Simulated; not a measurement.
# Se on Cr(100): change of the work function, part 2 of 3

Aim: the work function of Cr(100) at several coverages of Se (hollow site), and the dipole that each adsorbate carries.

Plane-wave DFT, PBE, built-in PAW (the session's first sound run).

So far, work function, upper face (eV): step 2 (the clean slab) 3.70; step 3 (21 atoms, coverage 0.25 ML, cell 2x2) 4.29.

## (4) The covered slab, k-mesh 5×5×1, coverage 0.5 ML

System of this step: Se/Cr(100). The cell holds 22 atoms: 20 Cr and 2 Se. Cell: a = 5.760 Å, b = 5.760 Å, c = 25.501 Å, α = 90.0°, β = 90.0°, γ = 90.0°. Vacuum lies along c.

Another coverage, to see how the dipoles act on each other as their distance changes.

File input.yaml:

```yaml
crystal:
  lattice:
    - [5.76, 0.0, 0.0]
    - [0.0, 5.76, 0.0]
    - [0.0, 0.0, 25.5012778752]
  atoms:
    - { symbol: Cr, position: [0.0, 0.0, 0.3529234905], spin: 2.6 }
    - { symbol: Cr, position: [0.25, 0.25, 0.409391249], spin: -1.53 }
    - { symbol: Cr, position: [0.0, 0.0, 0.4656072306], spin: 1.28 }
    - { symbol: Cr, position: [0.25, 0.25, 0.5236747267], spin: -1.43 }
    - { symbol: Cr, position: [0.0, 0.0, 0.5763994989], spin: 2.38 }
    - { symbol: Cr, position: [0.0, 0.5, 0.3529234905], spin: 2.6 }
    - { symbol: Cr, position: [0.25, 0.75, 0.409391249], spin: -1.53 }
    - { symbol: Cr, position: [0.0, 0.5, 0.4656072306], spin: 1.28 }
    - { symbol: Cr, position: [0.25, 0.75, 0.5236747267], spin: -1.43 }
    - { symbol: Cr, position: [0.0, 0.5, 0.5763994989], spin: 2.38 }
    - { symbol: Cr, position: [0.5, 0.0, 0.3529234905], spin: 2.6 }
    - { symbol: Cr, position: [0.75, 0.25, 0.409391249], spin: -1.53 }
    - { symbol: Cr, position: [0.5, 0.0, 0.4656072306], spin: 1.28 }
    - { symbol: Cr, position: [0.75, 0.25, 0.5236747267], spin: -1.43 }
    - { symbol: Cr, position: [0.5, 0.0, 0.5763994989], spin: 2.38 }
    - { symbol: Cr, position: [0.5, 0.5, 0.3529234905], spin: 2.6 }
    - { symbol: Cr, position: [0.75, 0.75, 0.409391249], spin: -1.53 }
    - { symbol: Cr, position: [0.5, 0.5, 0.4656072306], spin: 1.28 }
    - { symbol: Cr, position: [0.75, 0.75, 0.5236747267], spin: -1.43 }
    - { symbol: Cr, position: [0.5, 0.5, 0.5763994989], spin: 2.38 }
    - { symbol: Se, position: [0.25, 0.25, 0.6470765095] }
    - { symbol: Se, position: [0.75, 0.75, 0.6470765095] }
magnetization:
  spin_polarized: true
kpoints:
  mp_grid: { grid: [5, 5, 1] }
hamiltonian:
  xc: pbe
scf:
  occupations: { method: fermi_dirac, width: 0.1 }
  convergence: { dr2_threshold: 1.0e-08 }
efield:
  axis: 3
  dipole_correction: true
  ramp_position: 0.97
  ramp_width: 0.06
relax:
  f_tol: 0.02
  max_steps: 60
  constraints: [{ sites: [0, 1, 5, 6, 10, 11, 15, 16] }]
output:
  bader: true
  dos: { projected: true, e_range: [-8, 4] }
  write_potential: true
  write_density: true
  volumetric_format: npy
```

Command:

```sh
dft run input.yaml --threads 4 --pin off --max-ram 12288MiB --backend cpu --events-out ev --progress --plain --runs-dir out
```

The job ended after 11 min (4 threads of Arm Neoverse V1, shared host; peak memory 4.6 GiB).

The steps of the relaxation:

| step | energy less that of the first step (eV) | largest force component (eV/Å) |
| --- | --- | --- |
| 1 | 0.0000 | 2.0978 |
| 2 | -0.6732 | 0.7599 |
| 3 | -0.7820 | 0.0481 |
| 4 | -0.7825 | 0.0108 |

The run keeps the 16 symmetry operations that it works with, so distortions that break them were not tested.

The atoms that moved most (Å):

```
atom     dx     dy      dz  length
Se21  0.000  0.000  -0.348   0.348
Se22  0.000  0.000  -0.348   0.348
Cr14  0.000  0.000  -0.029   0.029
 Cr9  0.000  0.000  -0.029   0.029
 Cr4  0.000  0.000  -0.024   0.024
Cr19  0.000  0.000  -0.024   0.024
Cr10  0.000  0.000  -0.008   0.008
 Cr5  0.000  0.000  -0.008   0.008
```

The relaxed structure:

```xyz
22
Lattice="5.7600 0.0000 0.0000 0.0000 5.7600 0.0000 0.0000 0.0000 25.5013" Properties=species:S:1:pos:R:3
Cr    0.0000    0.0000    9.0000
Cr    1.4400    1.4400   10.4400
Cr    0.0000    0.0000   11.8756
Cr    1.4400    1.4400   13.3301
Cr    0.0000    0.0000   14.6912
Cr    0.0000    2.8800    9.0000
Cr    1.4400    4.3200   10.4400
Cr    0.0000    2.8800   11.8756
Cr    1.4400    4.3200   13.3258
Cr    0.0000    2.8800   14.6912
Cr    2.8800    0.0000    9.0000
Cr    4.3200    1.4400   10.4400
Cr    2.8800    0.0000   11.8756
Cr    4.3200    1.4400   13.3258
Cr    2.8800    0.0000   14.6912
Cr    2.8800    2.8800    9.0000
Cr    4.3200    4.3200   10.4400
Cr    2.8800    2.8800   11.8756
Cr    4.3200    4.3200   13.3301
Cr    2.8800    2.8800   14.6912
Se    1.4400    1.4400   16.1537
Se    4.3200    4.3200   16.1537
```

Numbers from this step:

| Item | Value |
| --- | --- |
| energy at zero smearing | -78486.2368 eV |
| total moment | 14.30 μB |
| work function, upper face | 4.535 eV |
| work function, lower face | 3.707 eV |
| dipole along the normal | -0.1518 e·Å |
| step between the vacuum levels | 0.8280 eV |

The density of states has structure finer than the step of the table below, so its rows give means over 0.25 eV, whole bins alone (the curve runs from -8 to 1.98 eV). Peaks (eV: height): total -2.140: 86.9, -2.080: 62.7, 1.140: 82.3, 1.260: 87.3, 1.350: 82.4, 1.440: 91.0, 1.680: 60.6; up -2.140: 56.1, -2.020: 51.3, -1.890: 42.8, 0.750: 31.1, 1.140: 35.6, 1.440: 59.4, 1.680: 43.7; down -2.080: 40.5, 1.020: 36.1, 1.140: 46.7, 1.260: 61.0, 1.350: 56.5, 1.440: 31.7, 1.710: 33.0.

The density of states by energy, zero at the Fermi level; means over each step; values in states/eV a cell:

```csv
energy (eV),total,up,down
-7.50,0,0,0
-7.25,0.0106,0.00983,7.6e-4
-7.00,1.06,0.587,0.478
-6.75,1.31,0.653,0.653
-6.50,1.66,0.932,0.728
-6.25,2.23,1.04,1.19
-6.00,1.02,0.499,0.518
-5.75,1.48,1.21,0.273
-5.50,4.95,2.30,2.65
-5.25,5.37,4.20,1.16
-5.00,6.99,4.30,2.68
-4.75,8.76,4.45,4.31
-4.50,8.41,3.31,5.10
-4.25,11.6,6.87,4.78
-4.00,20.1,10.5,9.62
-3.75,21.3,9.89,11.5
-3.50,21.1,12.0,9.15
-3.25,25.9,12.7,13.1
-3.00,19.0,10.8,8.22
-2.75,22.7,8.12,14.6
-2.50,27.4,15.3,12.1
-2.25,34.7,18.2,16.5
-2.00,49.4,30.9,18.5
-1.75,32.9,19.6,13.3
-1.50,32.6,15.9,16.7
-1.25,35.5,18.5,17.1
-1.00,36.1,20.6,15.5
-0.75,31.3,17.5,13.8
-0.50,19.3,13.8,5.48
-0.25,17.9,12.5,5.47
0.00,13.0,9.45,3.53
0.25,12.6,6.09,6.54
0.50,20.3,8.73,11.5
0.75,31.5,14.8,16.7
1.00,49.3,20.4,29.0
1.25,60.0,25.7,34.2
1.50,41.1,22.1,19.0
1.75,38.3,17.6,20.8
```

Projected DOS per atom over height of the atomic layer and energy from the Fermi level. Layers: Cr4 Cr4 Cr4 Cr4 Cr4 Se2 from below.

Ten even steps from '0' (0.00 states/eV) to '9' (3.52 states/eV), each cell a mean:
```
454540
689850
445550
311130
211120
322130
643350
544440
555641
444541
342210
234212
123224
011115
000114
000012
000001
000000
000000
000000
000000
000000
```
Columns: height of the atomic layer (Å) from 9 to 16.2; rows upwards: energy from the Fermi level (eV) from -7.96 to 1.95.

Projected DOS per atom, spin up over height of the atomic layer and energy from the Fermi level. Layers: Cr4 Cr4 Cr4 Cr4 Cr4 Se2 from below.

Ten even steps from '_' (0.00 states/eV) to '@' (1.88 states/eV), each cell a mean:
```
..**::##::..
::@@%%@@--__
..++--**==..
--::......__
--......--..
++..--..++..
@@::--::##__
##::==::==__
%%--##==++..
**--++==**..
==::::..::__
==--==::..__
..::==::::==
....::..::++
________..--
________..--
__________..
____________
____________
____________
____________
____________
```
Columns: height of the atomic layer (Å) from 9 to 16.2; rows upwards: energy from the Fermi level (eV) from -7.96 to 1.95.

Projected DOS per atom, spin down over height of the atomic layer and energy from the Fermi level. Layers: Cr4 Cr4 Cr4 Cr4 Cr4 Se2 from below.

Ten even steps from '0' (0.00 states/eV) to '9' (1.99 states/eV), each cell a mean:
```
635250
869560
727340
201141
000020
121110
252420
263520
162721
052611
262300
032314
022214
011114
000114
000001
000000
000000
000000
000000
000000
000000
```
Columns: height of the atomic layer (Å) from 9 to 16.2; rows upwards: energy from the Fermi level (eV) from -7.96 to 1.95.

Site moment by atom:

```csv
atom,site moment (μB)
Cr1,2.60
Cr2,-1.51
Cr3,1.22
Cr4,-1.07
Cr5,1.89
Cr6,2.60
Cr7,-1.51
Cr8,1.22
Cr9,-1.27
Cr10,1.89
Cr11,2.60
Cr12,-1.51
Cr13,1.22
Cr14,-1.27
Cr15,1.89
Cr16,2.60
Cr17,-1.51
Cr18,1.22
Cr19,-1.07
Cr20,1.89
Se21,-0.01
Se22,-0.01
```

The relaxation took 4 steps and lowered the energy by 0.78 eV; the largest force on the free atoms ends at 0.011 eV/Å.

The covered face has 4.53 eV, +0.84 eV against the clean one; the bare back face has moved by +0.02 eV, a measure of how thin the slab is.

## (5) The covered slab, k-mesh 10×10×1, coverage 1 ML

System of this step: Se/Cr(100). The cell holds 6 atoms: 5 Cr and 1 Se. Cell: a = 2.880 Å, b = 2.880 Å, c = 25.501 Å, α = 90.0°, β = 90.0°, γ = 90.0°. Vacuum lies along c.

input.yaml, the sections that differ from step 4:

```yaml
crystal:
  lattice:
    - [2.88, 0.0, 0.0]
    - [0.0, 2.88, 0.0]
    - [0.0, 0.0, 25.5012778752]
  atoms:
    - { symbol: Cr, position: [0.0, 0.0, 0.3529234905], spin: 2.6 }
    - { symbol: Cr, position: [0.5, 0.5, 0.409391249], spin: -1.53 }
    - { symbol: Cr, position: [0.0, 0.0, 0.4656072306], spin: 1.28 }
    - { symbol: Cr, position: [0.5, 0.5, 0.5236747267], spin: -1.43 }
    - { symbol: Cr, position: [0.0, 0.0, 0.5763994989], spin: 2.38 }
    - { symbol: Se, position: [0.5, 0.5, 0.6470765095] }
kpoints:
  mp_grid: { grid: [10, 10, 1] }
relax:
  f_tol: 0.02
  max_steps: 60
  constraints: [{ sites: [0, 1] }]
output:
  bader: true
  write_potential: true
  write_density: true
  volumetric_format: npy
# magnetization, hamiltonian, scf, efield: as in step 4
```

Run time: 2.2 min. Hardware: 4 threads; peak memory 0.84 GiB.

Step by step:

```csv
step,energy less that of the first step (eV),largest force component (eV/Å)
1,0.0000,1.3438
2,-0.2871,1.1408
3,-0.3058,1.0865
4,-0.3693,0.4797
5,-0.3921,0.0910
6,-0.3926,0.0071
```

The run keeps the 8 symmetry operations that it works with, so distortions that break them were not tested.

The atoms that moved most (Å):

```
atom     dx     dy      dz  length
 Se6  0.000  0.000  -0.338   0.338
 Cr4  0.000  0.000  -0.078   0.078
 Cr5  0.000  0.000   0.042   0.042
 Cr3  0.000  0.000   0.016   0.016
```

The relaxed structure:

```xyz
6
Lattice="2.8800 0.0000 0.0000 0.0000 2.8800 0.0000 0.0000 0.0000 25.5013" Properties=species:S:1:pos:R:3
Cr    0.0000    0.0000    9.0000
Cr    1.4400    1.4400   10.4400
Cr    0.0000    0.0000   11.8898
Cr    1.4400    1.4400   13.2765
Cr    0.0000    0.0000   14.7410
Se    1.4400    1.4400   16.1635
```

Running mean over 1.44 Å of the planar mean; the ramp of the sawtooth is left out. The electron's electrostatic potential energy less the Fermi level by z:

| z (Å) | electron's electrostatic potential energy less the Fermi level (eV) |
| --- | --- |
| 3.0 | 3.72 |
| 3.5 | 3.72 |
| 4.0 | 3.72 |
| 4.5 | 3.72 |
| 5.0 | 3.72 |
| 5.5 | 3.70 |
| 6.0 | 3.66 |
| 6.5 | 3.53 |
| 7.0 | 3.14 |
| 7.5 | 1.98 |
| 8.0 | -1.37 |
| 8.5 | -5.89 |
| 9.0 | -8.96 |
| 9.5 | -9.72 |
| 10.0 | -9.86 |
| 10.5 | -9.89 |
| 11.0 | -9.87 |
| 11.5 | -9.90 |
| 12.0 | -10.2 |
| 12.5 | -10.4 |
| 13.0 | -10.2 |
| 13.5 | -9.84 |
| 14.0 | -9.83 |
| 14.5 | -10.2 |
| 15.0 | -10.5 |
| 15.5 | -9.37 |
| 16.0 | -7.67 |
| 16.5 | -5.03 |
| 17.0 | -1.42 |
| 17.5 | 2.04 |
| 18.0 | 3.84 |
| 18.5 | 4.25 |
| 19.0 | 4.36 |
| 19.5 | 4.38 |
| 20.0 | 4.39 |
| 20.5 | 4.39 |
| 21.0 | 4.39 |
| 21.5 | 4.39 |
| 22.0 | 4.39 |
| 22.5 | 4.39 |

The relaxation took 6 steps and lowered the energy by 0.39 eV; the largest force on the free atoms ends at 0.0071 eV/Å.

The covered face has 4.39 eV, +0.70 eV against the clean one; the bare back face has moved by +0.03 eV, a measure of how thin the slab is.

## (6) Work function against coverage

This step: plane-wave DFT, PBE, built-in PAW; work function against coverage.

The runs are now put side by side.

Numbers from this step:

```yaml
work_function_of_the_clean_face: 3.697 eV
largest_change_of_the_work_function: 0.8380 eV
```

The work function of the covered face by coverage:

```csv
coverage (adsorbates/nm²),work function of the covered face (eV)
0.00,3.70
3.01,4.29
6.03,4.53
12.06,4.39
```

The dipole per adsorbate comes from the change of the cell's dipole. Coverage, by row:

| coverage (1/nm²) | coverage (ML) | work function (eV) | change (eV) | dipole per adsorbate, positive end outwards (debye) | mean height of the added atoms over the highest substrate atom (Å) |
| --- | --- | --- | --- | --- | --- |
| 3.014 | 0.25 | 4.294 | 0.5969 | -0.514 | 1.491 |
| 6.028 | 0.5 | 4.535 | 0.838 | -0.362 | 1.462 |
| 12.06 | 1 | 4.394 | 0.6974 | -0.146 | 1.423 |

## (7) The 0.25 ML cell at another level of theory, cutoff 500 eV, functional r2SCAN

This step: plane-wave DFT, r2SCAN, built-in PAW.

System of this step: Se/Cr(100). The cell holds 21 atoms: 20 Cr and 1 Se. Its edges and angles: a = 5.760 Å, b = 5.760 Å, c = 25.501 Å, α = 90.0°, β = 90.0°, γ = 90.0°. Vacuum lies along c.

The geometry is kept and the functional is r2SCAN; other changes against the main runs: cutoff 420 → 500.

File input.yaml:

```yaml
crystal:
  lattice:
    - [5.76, 0.0, 0.0]
    - [0.0, 5.76, 0.0]
    - [0.0, 0.0, 25.5012778752]
  atoms:
    - { symbol: Cr, position: [0.0, 0.0, 0.3529234905], spin: 2.0 }
    - { symbol: Cr, position: [0.25, 0.25, 0.409391249], spin: -2.0 }
    - { symbol: Cr, position: [-0.0004031, -0.0004031, 0.4657037229], spin: 2.0 }
    - { symbol: Cr, position: [0.25, 0.25, 0.5235664109], spin: -2.0 }
    - { symbol: Cr, position: [-0.0013869866, -0.0013869866, 0.5763995979], spin: 2.0 }
    - { symbol: Cr, position: [0.0, 0.5, 0.3529234905], spin: 2.0 }
    - { symbol: Cr, position: [0.25, 0.75, 0.409391249], spin: -2.0 }
    - { symbol: Cr, position: [-0.0004031, 0.5004031, 0.4657037229], spin: 2.0 }
    - { symbol: Cr, position: [0.25, 0.75, 0.5232757091], spin: -2.0 }
    - { symbol: Cr, position: [-0.0013869866, 0.5013869866, 0.5763995979], spin: 2.0 }
    - { symbol: Cr, position: [0.5, 0.0, 0.3529234905], spin: 2.0 }
    - { symbol: Cr, position: [0.75, 0.25, 0.409391249], spin: -2.0 }
    - { symbol: Cr, position: [0.5004031, -0.0004031, 0.4657037229], spin: 2.0 }
    - { symbol: Cr, position: [0.75, 0.25, 0.5232757091], spin: -2.0 }
    - { symbol: Cr, position: [0.5013869866, -0.0013869866, 0.5763995979], spin: 2.0 }
    - { symbol: Cr, position: [0.5, 0.5, 0.3529234905], spin: 2.0 }
    - { symbol: Cr, position: [0.75, 0.75, 0.409391249], spin: -2.0 }
    - { symbol: Cr, position: [0.5004031, 0.5004031, 0.4657037229], spin: 2.0 }
    - { symbol: Cr, position: [0.75, 0.75, 0.5224611532], spin: -2.0 }
    - { symbol: Cr, position: [0.5013869866, 0.5013869866, 0.5763995979], spin: 2.0 }
    - { symbol: Se, position: [0.25, 0.25, 0.6348656604] }
magnetization:
  spin_polarized: true
kpoints:
  mp_grid: { grid: [5, 5, 1] }
hamiltonian:
  xc: r2scan
scf:
  occupations: { method: fermi_dirac, width: 0.1 }
  convergence: { dr2_threshold: 1.0e-08 }
efield:
  axis: 3
  dipole_correction: true
  ramp_position: 0.97
  ramp_width: 0.06
output:
  write_potential: true
  write_density: true
  volumetric_format: npy
```

Run time: 7.5 min. Hardware: 4 threads; peak memory 6.7 GiB; 28 min of CPU time.

Numbers from this step:

```
energy at zero smearing        : -73124.0491 eV
total moment                   : 16.83 μB
work function, upper face      : 4.448 eV
work function, lower face      : 3.750 eV
dipole along the normal        : -0.1280 e·Å
step between the vacuum levels : 0.6982 eV
```

Site moment by atom:

```csv
atom,site moment (μB)
Cr1,3.14
Cr2,-2.38
Cr3,2.22
Cr4,-2.23
Cr5,2.86
Cr6,3.14
Cr7,-2.38
Cr8,2.22
Cr9,-2.27
Cr10,2.86
Cr11,3.14
Cr12,-2.38
Cr13,2.22
Cr14,-2.27
Cr15,2.86
Cr16,3.14
Cr17,-2.38
Cr18,2.22
Cr19,-2.18
Cr20,2.86
Se21,-0.08
```

The work function comes to 4.45 eV, +0.15 eV from the first level.

## (8) The 0.25 ML cell at another level of theory, cutoff 420 eV, functional RPBE

This step: plane-wave DFT, RPBE, built-in PAW.

The geometry is kept and the functional is RPBE.

Edit input.yaml of step 7 so:

```diff
@@ -32,3 +32,3 @@
 hamiltonian:
-  xc: r2scan
+  xc: rpbe
 scf:
```

Elapsed: 3.5 min, on 4 threads; peak memory 4.4 GiB.

Numbers from this step:

* energy at zero smearing: -73111.8170 eV
* total moment: 15.22 μB
* work function, upper face: 4.185 eV
* work function, lower face: 3.573 eV
* dipole along the normal: -0.1123 e·Å
* step between the vacuum levels: 0.6122 eV

Site moment by atom:

```csv
atom,site moment (μB)
Cr1,2.67
Cr2,-1.65
Cr3,1.37
Cr4,-1.44
Cr5,2.26
Cr6,2.67
Cr7,-1.64
Cr8,1.37
Cr9,-1.48
Cr10,2.26
Cr11,2.67
Cr12,-1.64
Cr13,1.37
Cr14,-1.48
Cr15,2.26
Cr16,2.67
Cr17,-1.64
Cr18,1.37
Cr19,-1.37
Cr20,2.26
Se21,-0.05
```

The work function comes to 4.18 eV, -0.11 eV from the first level.

## (9) The 0.25 ML cell at another level of theory, cutoff 420 eV, functional LDA

This step: plane-wave DFT, LDA, built-in PAW.

The geometry is kept and the functional is LDA.

Edit input.yaml of step 8 so:

```diff
@@ -32,3 +32,3 @@
 hamiltonian:
-  xc: rpbe
+  xc: lda
 scf:
```

Run time: 5.2 min. Hardware: 4 threads; peak memory 4.3 GiB; 19 min of CPU time.

The work function comes to 4.58 eV, +0.29 eV from the first level.

[end of part 2 of 3]

[Logs are printed without paths, hosts, clocks, repeated set-up lines and the standing remarks that a program may print on its own settings, such as how far it seeks lower states.]

[Hosts, paths, dates, database ids (printed as entryN), source tags and the programs' standing remarks are cut or masked in the printed files.]

[Maps of the electrostatic potential energy from the program leave out the sawtooth potential of an applied field or a dipole correction, so their vacuum need not be flat; planar profiles and work functions include it.]
